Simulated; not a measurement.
```cif
data_tis2
_symmetry_space_group_name_H-M 'P 1'
_symmetry_Int_Tables_number 1
_cell_length_a 3.3199
_cell_length_b 3.3199
_cell_length_c 35.9659
_cell_angle_alpha 90.000
_cell_angle_beta 90.000
_cell_angle_gamma 120.000
_cell_volume 343.30
loop_
_atom_site_label
_atom_site_type_symbol
_atom_site_fract_x
_atom_site_fract_y
_atom_site_fract_z
_atom_site_occupancy
S1 S 0.66667 0.33333 0.46016 1
Ti2 Ti 0.00000 0.00000 0.50000 1
S3 S 0.33333 0.66667 0.53984 1
_calc_subject 'The 1T-TiS2 monolayer between two gates'
_calc_method 'plane-wave DFT, PBEsol-D3(BJ), built-in PAW (and 2 further levels or steps)'
_calc_program 'unnamed code'
_calc_settings_of_one_run 'cutoff 420 eV, 48×48×1 k-mesh, Fermi-Dirac occupations, smearing width 0.02585 eV, 1 layers, stack 1T-TiS2 monolayer, gates two, alike, added electrons 0, PAW set soft 2, distance from the layer to a gate 4 Å'
_calc_cost '10 runs, 6.3 min in all on 4 threads of Arm Neoverse V2, shared host (the runs of this entry)'
_calc_notes 'The main runs have no spin polarisation; a magnetic state could lie lower and would change these results.'
_calc_gap_with_uncharged_gates 'none'
_calc_gate_voltage_at_6x1e13_holes_per_cm2 '-1.84 V'
_calc_fermi_level_shift_at_6x1e13_holes_per_cm2 '-0.18 eV'
_calc_gate_voltage_at_6x1e13_electrons_per_cm2 '+1.71 V'
_calc_fermi_level_shift_at_6x1e13_electrons_per_cm2 '+0.07 eV'
_calc_total_capacitance_near_4x1e13_holes_per_cm2 '5.08 µF/cm²'
_calc_mean_quantum_capacitance_near_4x1e13_holes_per_cm2 '42 µF/cm²'
```

[Logs are printed without paths, hosts, clocks, repeated set-up lines and the standing remarks that a program may print on its own settings, such as how far it seeks lower states.]

[Hosts, paths, dates, database ids (printed as entryN), source tags and the programs' standing remarks are cut or masked in the printed files.]

[Maps of the electrostatic potential energy from the program leave out the sawtooth potential of an applied field or a dipole correction, so their vacuum need not be flat; planar profiles and work functions include it.]
